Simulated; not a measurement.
## 1T-TaSSe monolayer in a perpendicular field

Aim: how the 1T-TaSSe monolayer screens a field along its normal, and what the field does to its bands. A positive field points along +c.

Method: plane-wave DFT, PBE-D3(BJ), built-in PAW (set soft_1); PAW set soft_1.

### Step 1. The starting structure

The cell holds 3 atoms: 1 Se, 1 Ta and 1 S. Its edges and angles: a = 3.405 Å, b = 3.405 Å, c = 38.225 Å, α = 90.0°, β = 90.0°, γ = 120.0°. Vacuum lies along c.

### Step 2. Relaxing the slab

The starting cell is a guess, so the in-plane lattice and the atoms are relaxed first, with the slab cut off from its images along the normal.

The input, input.yaml:

```yaml
crystal:
  lattice:
    - [3.405, 0.0, 0.0]
    - [-1.7025, 2.9488164999, 0.0]
    - [0.0, 0.0, 38.2245384125]
  atoms:
    - { symbol: Se, position: [0.6666666667, 0.3333333333, 0.4525888531] }
    - { symbol: Ta, position: [0.0, 0.0, 0.5028961436], spin: 1.0 }
    - { symbol: S, position: [0.3333333333, 0.6666666667, 0.5474111469] }
  periodic: [true, true, false]
magnetization:
  spin_polarized: true
kpoints:
  mp_grid: { grid: [12, 12, 1] }
hamiltonian:
  xc: pbe
  dispersion: d3bj
  pseudopotentials: { kind: paw, paw: { folder: soft_1 } }
scf:
  occupations: { method: fermi_dirac, width: 0.05 }
  convergence: { dr2_threshold: 1.0e-09 }
relax:
  f_tol: 0.004
  max_steps: 90
  cell: {}
output:
  write_potential: true
  write_density: true
  volumetric_format: npy
```

On the command line:

```sh
dft run input.yaml --threads 2 --pin off --max-ram 3072MiB --backend cpu --events-out ev --progress --plain --runs-dir out
```

Numbers of over 12 decimals in the logs are rounded to 6 here.

The log of the run:

```text
Warning: relax.cell: scf.convergence.dr2_threshold = 1e-9 eV is looser than the 1.6161350882e-10 eV advised for a relaxation that steers and ends on the stress (1e-10 eV for each atom of the cell: 3, times the square of relax.cell.stress_2d_tol = 0.05 N/m over 13.6 Å (the atoms' height at the walk's start and 5 Å past either face), 3.670e-2 GPa, over a crystal's default 0.05). What an SCF threshold leaves in a stress goes as its square root, and in the free energy as the threshold itself, and one threshold admits the most on a small cell: [figures from the program's tests cut] Set scf.convergence.dr2_threshold to 1.6161350882e-10 eV or tighter. [rest of the remark cut]
Engine: dft, aarch64-unknown-linux-gnu
Pseudopotentials: kind: paw
Pseudopotential: Se, paw, valence charge 16, recommended cutoff 420 eV (normal), soft_1/Se.paw
Pseudopotential: Ta, paw, valence charge 13, recommended cutoff 420 eV (normal), soft_1/Ta.paw
Pseudopotential: S, paw, valence charge 6, recommended cutoff 420 eV (normal), soft_1/S.paw
Functional definition: PBE
  parameter kappa = 0.804
  parameter beta = 0.066725
  exchange = pbe_x(kappa = kappa, mu = beta*pi^2/3)
  correlation = pbe_c(beta = beta)
Crystal: 3 atoms, lattice volume = 383.802 Å³
Basis set: ecut = 420 eV, 7495 PW (Γ), exchange–correlation on 48×48×512 points (8 copies of the dense FFT grid, shifted against one another)
Bands: 22, of which v1, the nominal top of the filled ones, is band 18 counted from 1 (17 counted from 0)
Symmetry: 6 space group operations
Space group: P3m1 (ITA 156), of the structure as read, at distance tolerance 7.3e-5 Å
Magnetic group: BNS 156.49 (UNI 1279), of the structure as read, at distance tolerance 7.3e-5 Å
k-points: 19 of 144 (time reversal used)
Non-local potential: Se, projectors of the file, l = 0: 2, l = 1: 2, l = 2: 3, l = 3: 1
Non-local potential: Ta, projectors of the file, l = 0: 3, l = 1: 2, l = 2: 2, l = 3: 1
Non-local potential: S, projectors of the file, l = 0: 2, l = 1: 2, l = 2: 1
PAW form: soft (Blöchl's): semilocal exchange-correlation on the pseudo side does not see the compensation charge
PAW one-centre angular grid: Se, 590 points (default); XC on 64 Gauss nodes
PAW one-centre angular grid: Ta, 590 points (default); XC on 64 Gauss nodes
PAW one-centre angular grid: S, 110 points (default); XC on 64 Gauss nodes
Initial density: superposition of atomic densities (neutral atoms: chi_scale 0, normalization atom)
Starting moments: Σ|m| = 1 μB on 1 of 3 sites
Initial wavefunctions: pseudopotential atomic-orbital guess
Functional: x = pbe(κ = 0.804, μ = 0.219515), c = pbe(β = 0.066725)
SCF iter   1: F=—  HF=-16307.788301 eV  |F-HF|=—  |Δ(HF+E_count)|=         —  Δρ=1.01e-2 (↑1.01e-2 ↓7.60e-3)  dr2=1.84e0  dr2_m=3.82e-2  M=0.484 μB ∫|m|=0.644 μB  β_m=0.30  ethr=3.10e-3  ⟨swp⟩=16.6  Hψ=7037  notcnv=0
Mixer restart at iter 1: flushing history
preconditioner: auto → LDOS  [metal: Δε(μ)=0.060 eV  Ē_g=8.154 eV  σ=0.050 eV  W_gap=0.27  n_scr=22 (ndim 8)  ℏωp=7.8 eV  f_vac=0.797  D(μ)=1.54/eV (n_scr^D=10)]
spin=Collinear: LDOS preconditioning applied to the charge; magnetization (m = ρ↑ − ρ↓) channel mixes plain (no charge-response kernel on spin).
SCF iter   2: F=—  HF=-16307.493834 eV  |F-HF|=—  |Δ(HF+E_count)|=   2.94e-1  Δρ=7.11e-3 (↑7.11e-3 ↓5.19e-3)  dr2=8.29e-1  dr2_m=2.25e-2  M=0.439 μB ∫|m|=0.597 μB  β_m=0.58  ethr=3.10e-3  ⟨swp⟩=2.3  Hψ=1359  notcnv=0  defer=1
preconditioner: auto → Resta (q_TF=auto, 1.830 Å⁻¹)  ε∞=2.0  [insulator: Δε(μ)=0.111 eV  Ē_g=7.985 eV  σ=0.050 eV  W_gap=0.50  n_scr=22 (ndim 8)  ℏωp=7.8 eV  f_vac=0.799  D(μ)=1.44/eV (n_scr^D=10)  ε∞_Penn≈2.0  vacuum switching on, ρ_ref=4.6e-3 e/Å³]
spin=Collinear: Resta preconditioning applied to the charge; magnetization (m = ρ↑ − ρ↓) channel mixes plain (no charge-response kernel on spin).
SCF iter   3: F=—  HF=-16307.443442 eV  |F-HF|=—  |Δ(HF+E_count)|=   5.04e-2  Δρ=2.66e-3 (↑2.09e-3 ↓2.66e-3)  dr2=1.24e-1  dr2_m=2.85e-3  M=0.319 μB ∫|m|=0.436 μB  β_m=0.72  ethr=2.37e-3  ⟨swp⟩=3.7  Hψ=1738  notcnv=0  defer=1
SCF iter   4: F=—  HF=-16307.468520 eV  |F-HF|=—  |Δ(HF+E_count)|=         —  Δρ=2.04e-3 (↑2.04e-3 ↓1.92e-3)  dr2=3.67e-1  dr2_m=7.82e-3  M=0.183 μB ∫|m|=0.255 μB  β_m=0.72  ethr=3.55e-4  ⟨swp⟩=4.4  Hψ=2205  notcnv=0
SCF iter   5: F=—  HF=-16307.634659 eV  |F-HF|=—  |Δ(HF+E_count)|=   1.66e-1  Δρ=4.07e-3 (↑4.07e-3 ↓3.41e-3)  dr2=2.52e0  dr2_m=1.52e-3  M=0.132 μB ∫|m|=0.163 μB  β_m=0.45  ethr=3.55e-4  ⟨swp⟩=5.2  Hψ=2156  notcnv=0  recentre
SCF iter   6: F=—  HF=-16307.442785 eV  |F-HF|=—  |Δ(HF+E_count)|=   1.92e-1  Δρ=1.08e-3 (↑1.08e-3 ↓7.90e-4)  dr2=8.96e-3  dr2_m=2.37e-3  M=0.136 μB ∫|m|=0.182 μB  β_m=0.72  ethr=3.55e-4  ⟨swp⟩=5.1  Hψ=2102  notcnv=0
SCF iter   7: F=—  HF=-16307.447940 eV  |F-HF|=—  |Δ(HF+E_count)|=   5.15e-3  Δρ=8.69e-4 (↑6.43e-4 ↓8.69e-4)  dr2=1.24e-2  dr2_m=4.75e-4  M=0.083 μB ∫|m|=0.108 μB  β_m=0.72  ethr=2.56e-5  ⟨swp⟩=3.6  Hψ=2183  notcnv=0
SCF iter   8: F=—  HF=-16307.444036 eV  |F-HF|=—  |Δ(HF+E_count)|=   3.90e-3  Δρ=3.15e-4 (↑2.42e-4 ↓3.15e-4)  dr2=1.06e-3  dr2_m=1.59e-4  M=0.050 μB ∫|m|=0.063 μB  β_m=0.86  ethr=2.56e-5  ⟨swp⟩=3.2  Hψ=1709  notcnv=0
SCF iter   9: F=—  HF=-16307.444122 eV  |F-HF|=—  |Δ(HF+E_count)|=   8.59e-5  Δρ=9.18e-5 (↑9.18e-5 ↓7.94e-5)  dr2=1.35e-4  dr2_m=2.00e-5  M=0.018 μB ∫|m|=0.020 μB  β_m=0.76  ethr=3.02e-6  ⟨swp⟩=3.2  Hψ=1768  notcnv=0
SCF iter  10: F=—  HF=-16307.444117 eV  |F-HF|=—  |Δ(HF+E_count)|=   5.20e-6  Δρ=4.13e-5 (↑3.94e-5 ↓4.13e-5)  dr2=1.48e-5  dr2_m=4.48e-6  M=0.008 μB ∫|m|=0.009 μB  β_m=0.79  ethr=3.85e-7  ⟨swp⟩=3.3  Hψ=1776  notcnv=0
SCF iter  11: F=—  HF=-16307.444126 eV  |F-HF|=—  |Δ(HF+E_count)|=   9.33e-6  Δρ=1.42e-5 (↑9.25e-6 ↓1.42e-5)  dr2=1.04e-6  dr2_m=3.77e-7  M=0.001 μB ∫|m|=0.001 μB  β_m=0.79  ethr=4.22e-8  ⟨swp⟩=4.1  Hψ=2082  notcnv=0
SCF iter  12: F=—  HF=-16307.444126 eV  |F-HF|=—  |Δ(HF+E_count)|=   3.61e-7  Δρ=4.08e-6 (↑4.08e-6 ↓3.88e-6)  dr2=1.11e-8  dr2_m=5.33e-8  M=0.000 μB ∫|m|=0.000 μB  β_m=0.86  ethr=2.98e-9  ⟨swp⟩=3.8  Hψ=1845  notcnv=0
SCF iter  13: F=—  HF=-16307.444126 eV  |F-HF|=—  |Δ(HF+E_count)|=   1.03e-7  Δρ=1.04e-6 (↑8.93e-7 ↓1.04e-6)  dr2=3.51e-9  dr2_m=2.75e-9  M=-0.000 μB ∫|m|=0.000 μB  β_m=0.80  ethr=3.16e-11  ⟨swp⟩=4.4  Hψ=2124  notcnv=0
SCF iter  14: F=—  HF=-16307.444126 eV  |F-HF|=—  |Δ(HF+E_count)|=   2.77e-9  Δρ=4.55e-7 (↑3.81e-7 ↓4.55e-7)  dr2=1.13e-8  dr2_m=2.99e-10  M=-0.000 μB ∫|m|=0.000 μB  β_m=0.73  ethr=1.00e-11  ⟨swp⟩=3.1  Hψ=1810  notcnv=0
[...]
SCF iter   9: F=-16308.020130 eV  HF=-16308.020130 eV  |F-HF|=1.80e-9  |Δ(HF+E_count)|=  6.89e-10  Δρ=1.26e-7 (↑8.68e-8 ↓1.26e-7)  dr2=7.70e-11  dr2_m=3.03e-11  M=-0.000 μB ∫|m|=0.000 μB  ethr=2.79e-12  ⟨swp⟩=8.7  Hψ=6427  notcnv=0
the starting moments were not kept: the SCF closed with an absolute magnetisation of 2.2e-5 μB, where they sum to 1 μB in size (1 site). That is at most 0.1 of that sum. Measured as dr2_m measures the in/out step, that magnetisation stands 6.2e-11 eV from none, at or under the dr2_threshold of 1.0e-9 eV: it is no larger than a step whose dr2_m would equal this threshold.
SCF 3 converged in 9 iterations: F = -16308.020130 eV  dr2 = 7.70e-11
relax step   3: F+E_penalty+E_count = -16308.02012978 eV  Δ(F+E_penalty+E_count) = -8.623e-3 eV  max|allowed force component| = 8.581e-2 eV/Å  Δτ_max = 0.0338 Å  P = +0.201 N/m  Ω = 383.209 Å³  energy of the carried Pulay correction = +1.106e-5 eV  fix = [c, alpha, beta]  reactions: c +0.000 N/m  (9 SCF iters, accepted)
[...]
relax step   4: F+E_penalty+E_count = -16308.02049053 eV  Δ(F+E_penalty+E_count) = -3.608e-4 eV  max|allowed force component| = 4.544e-3 eV/Å  Δτ_max = 0.0050 Å  P = -0.004 N/m  Ω = 383.443 Å³  energy of the carried Pulay correction = +6.696e-6 eV  fix = [c, alpha, beta]  reactions: c -0.000 N/m  (7 SCF iters, accepted)
[...]
relax step   5: F+E_penalty+E_count = -16308.02049124 eV  Δ(F+E_penalty+E_count) = -7.115e-7 eV  max|allowed force component| = 5.976e-5 eV/Å  Δτ_max = 0.0002 Å  P = +0.000 N/m  Ω = 383.447 Å³  energy of the carried Pulay correction = +6.614e-6 eV  fix = [c, alpha, beta]  reactions: c +0.000 N/m  (4 SCF iters, accepted)
Initial wavefunctions: pseudopotential atomic-orbital guess (no wavefunctions were taken with the density)
iter 1 solved again at ethr=3.31e-7 eV; its pass at ethr=3.10e-3 eV (dr2=1.16e-4 eV) is discarded
SCF iter   1: F=—  HF=-16308.020484 eV  |F-HF|=—  |Δ(HF+E_count)|=         —  Δρ=4.27e-7 (↑4.21e-7 ↓4.27e-7)  dr2=5.18e-9  dr2_m=5.44e-12  M=-0.000 μB ∫|m|=0.000 μB  β_m=0.65  ethr=3.31e-7  ⟨swp⟩=6.1  Hψ=10678  notcnv=0
eigensolver tolerance schedule: the retry pair's looser diagonalisation over-reported the residual by 22387.09 of it (diagonalisation noise at an unbounded share of the residual, at the tolerance the schedule requests for it); recorded, not acted on — ethr = c·dr2/N_el stays at c = 1.0e-1
spin=Collinear: LDOS preconditioning applied to the charge; magnetization (m = ρ↑ − ρ↓) channel mixes plain (no charge-response kernel on spin).
SCF iter   2: F=—  HF=-16308.020480 eV  |F-HF|=—  |Δ(HF+E_count)|=   4.04e-6  Δρ=3.43e-7 (↑3.43e-7 ↓3.43e-7)  dr2=4.18e-9  dr2_m=1.63e-12  M=-0.000 μB ∫|m|=0.000 μB  β_m=0.33  ethr=1.48e-11  ⟨swp⟩=6.6  Hψ=3584  notcnv=0
SCF iter   3: F=—  HF=-16308.020480 eV  |F-HF|=—  |Δ(HF+E_count)|=   1.36e-9  Δρ=2.42e-7 (↑2.41e-7 ↓2.42e-7)  dr2=1.27e-9  dr2_m=2.03e-12  M=-0.000 μB ∫|m|=0.000 μB  β_m=0.66  ethr=1.19e-11  ⟨swp⟩=2.2  Hψ=1009  notcnv=0
SCF iter   4: F=-16308.020480 eV  HF=-16308.020480 eV  |F-HF|=7.86e-10  |Δ(HF+E_count)|=  1.53e-10  Δρ=6.67e-8 (↑6.67e-8 ↓6.65e-8)  dr2=3.23e-11  dr2_m=4.40e-13  M=-0.000 μB ∫|m|=0.000 μB  ethr=2.86e-12  ⟨swp⟩=14.4  Hψ=7373  notcnv=0
the starting moments were not kept: the SCF closed with an absolute magnetisation of 2.1e-6 μB, where they sum to 1 μB in size (1 site). That is at most 0.1 of that sum. Measured as dr2_m measures the in/out step, that magnetisation stands 5.5e-13 eV from none, at or under the dr2_threshold of 1.0e-9 eV: it is no larger than a step whose dr2_m would equal this threshold.
SCF 6 converged in 4 iterations: F = -16308.020480 eV  dr2 = 3.23e-11
relax step   6: F+E_penalty+E_count = -16308.02047977 eV  Δ(F+E_penalty+E_count) = +1.147e-5 eV  max|allowed force component| = 6.111e-5 eV/Å  Δτ_max = 0.0000 Å  P = +0.004 N/m  Ω = 383.447 Å³  fix = [c, alpha, beta]  reactions: c +0.000 N/m  stress off target by 3.78e-3 N/m on what of the cell is left free  SCF on the basis re-selected at this cell (its energy is not comparable with the rows above)  (4 SCF iters)
basis re-selected at this cell: Δ(F+E_penalty+E_count) = +1.147e-5 eV, ΔP = +0.003 N/m vs the last step (what re-selecting the basis moved, of the pressure what is left beyond the Pulay correction that the steps carried, after the strain that the cell walked since its last selection, with what the two solves' SCF thresholds leave and, on support functions, any second-order correction that the steps lacked; it is no m [...]
WARN: The output density's exchange-correlation potential varies sharply where the density is thin. Do not read a vacuum level from v_tot or v_xc, or from such a field of the output density. On a cell that repeats whose density bears no net charge and no dipole along the vacuum's axis use v_es (v_loc + v_h of the components); under efield.dipole_correction with no amplitude use v_es + v_field, which holds any externa [...]
SCF converged after 4 iterations
Magnetization: -0.0000 μB (17.5000 up, 17.5000 down)
Absolute magnetization: 0.0000 μB (∫|ρ↑−ρ↓|, with the PAW one-centre terms)
Spin contamination: 0.0000 ħ² per cell (⟨S²⟩ above its minimum at these occupations)
Per-site moments (μB) at R_I (Å): [(9.418139515391615e-8, 1.072063), (-9.198386621816664e-7, 1.018922), (9.569479338491218e-8, 1.018922)]
Free energy (F): -16308.020480 eV
Harris-Foulkes:  -16308.020480 eV  (|F-HF|=7.86e-10)
Internal energy: -16308.006682 eV  (E = F + TS)
E sigma→0 (E₀):  -16308.013581 eV
Entropy (-TS):   -0.013798 eV (-4.599 meV/atom)
Fermi energy:    -4.785488 eV
--- Per-component energies (eV) ---
  E_band       = -1095.493119
  E_kinetic    = 608.698602
  E_local      = -92556.576553  (includes V_loc(G=0)·N_el)
  E_nonlocal   = -330.742345
  E_hartree    = 45945.313992
  E_xc         = -495.243218
  E_vxc        = -406.693628  (∫ρ·V_xc dr)
  E_paw        = -11043.224539  (= ΣΔE_a)
  E_vpaw       = -300.807338  (= ΣTr[D̂ρ^β])
  E_aug_tail   = -0.000275  (compensation charges beyond the density's cutoff)
  E_ewald      = 41564.663957
  E_disp       = -0.896304  (pairwise vdW)
  E_smearing   = -0.013798  (= −TS)
  E_closure    = 0.000000  (closes the sum)
  Σ components = -16308.020480   (vs F -16308.020480, Δ=0.00e0)
--- Forces (eV/Å), atoms counted from 1 ---
  atom   1  Se     0.00000000     0.00000000     0.00005266
  atom   2  Ta    -0.00000000    -0.00000000    -0.00006049
  atom   3  S      0.00000000     0.00000000     0.00000967
  max |Σ_I F_I| component: 1.84e-6 eV/Å
--- 2D stress c σ (N/m, compression-positive) ---
        0.003780      -0.000000      -0.000000
        0.000000       0.003780      -0.000000
       -0.000000      -0.000000       0.000000
  P = ½ c Tr σ = 0.0038 N/m
--- Band table (eV; the first three rows and the last of 38) ---
  k-point 0 ↑: bands = [... 14 lower, -7.4816, -5.0858, -5.0858, -4.6358, -4.6358, -4.5409, -0.8783, -0.8118]
  k-point 1 ↑: bands = [... 14 lower, -7.1885, -6.0183, -5.5833, -4.6596, -4.1245, -4.0908, -1.2402, -0.8543]
  k-point 2 ↑: bands = [... 14 lower, -7.4443, -6.8400, -6.1169, -4.9140, -3.6830, -3.5548, -1.6449, -0.8777]
  k-point 18 ↓: bands = [... 14 lower, -8.3602, -8.2820, -8.2662, -3.3754, -3.3096, -3.3080, -0.6217, -0.5119]
  the weakly bound empty levels are not read free of the cell's end (no_gap_told)
--- Relaxed structure (5 steps of the walk, 5 accepted, 1 SCFs on fresh bases) ---
  F+E_penalty+E_count = -16308.02047977 eV   max|allowed force component| = 6.111e-5 eV/Å   (the final SCF, on the basis selected at the relaxed cell)
  cell:  # Å, volume = 383.4473 Å³
    - [3.403427, 0.0, 0]
    - [-1.701713, 2.947454, 0]
    - [0, 0, 38.2245384125]
  atoms:
    - { symbol: Se, position: [0.666667, 0.333333, 0.458246] }
    - { symbol: Ta, position: [-2.1579495714306254e-19, 0, 0.502746] }
    - { symbol: S, position: [0.333333, 0.666667, 0.541904] }
```

Run time: 90 s. Hardware: 2 threads of Arm Neoverse V2, shared host; peak memory 0.71 GiB; 3 min of CPU time.

Step by step:

| step | energy less that of the first step (eV) | largest force component (eV/Å) | volume (Å³) |
| --- | --- | --- | --- |
| 1 | 0.0000 | 2.4674 | 383.80 |
| 2 | -0.5674 | 0.4519 | 380.65 |
| 3 | -0.5760 | 0.0858 | 383.21 |
| 4 | -0.5764 | 0.0045 | 383.44 |
| 5 | -0.5764 | 0.0001 | 383.45 |
| 6* | -0.5764 | 0.0001 | 383.45 |

Relaxation steps marked * repeat the geometry before them on a plane-wave basis chosen anew for their cell, so energy and pressure can jump there.

Forces are held to the 6 operations that the run works with; a distortion that breaks them can't arise in this run.

| cell as run | before | after | change |
| --- | --- | --- | --- |
| a (Å) | 3.405 | 3.403 | -0.0 % |
| b (Å) | 3.405 | 3.403 | -0.0 % |

The atoms that moved most (Å, along periodic axes as changes of fractional coordinates times the final cell, across vacuum about the mean position):

| atom | dx | dy | dz | length |
| --- | --- | --- | --- | --- |
| Se1 | 0.000 | 0.000 | 0.216 | 0.216 |
| S3 | 0.000 | 0.000 | -0.211 | 0.211 |
| Ta2 | 0.000 | 0.000 | -0.006 | 0.006 |

The relaxed structure:

```
Se Ta S
1.0
     3.40343    0.00000    0.00000
    -1.70171    2.94745    0.00000
     0.00000    0.00000   38.22454
Se Ta S
1 1 1
Cartesian
  1.7017 0.9825 17.5162
  0.0000 0.0000 19.2172
  0.0000 1.9650 20.7140
```

This step gave:

```yaml
energy_at_zero_smearing: -16308.0136 eV
```

The lattice constant a goes from 3.405 to 3.403 Å.

(Part 1 of 2 ends here.)

[Logs are printed without paths, hosts, clocks, repeated set-up lines and the standing remarks that a program may print on its own settings, such as how far it seeks lower states.]

[Hosts, paths, dates, database ids (printed as entryN), source tags and the programs' standing remarks are cut or masked in the printed files.]

[Maps of the electrostatic potential energy from the program leave out the sawtooth potential of an applied field or a dipole correction, so their vacuum need not be flat; planar profiles and work functions include it.]
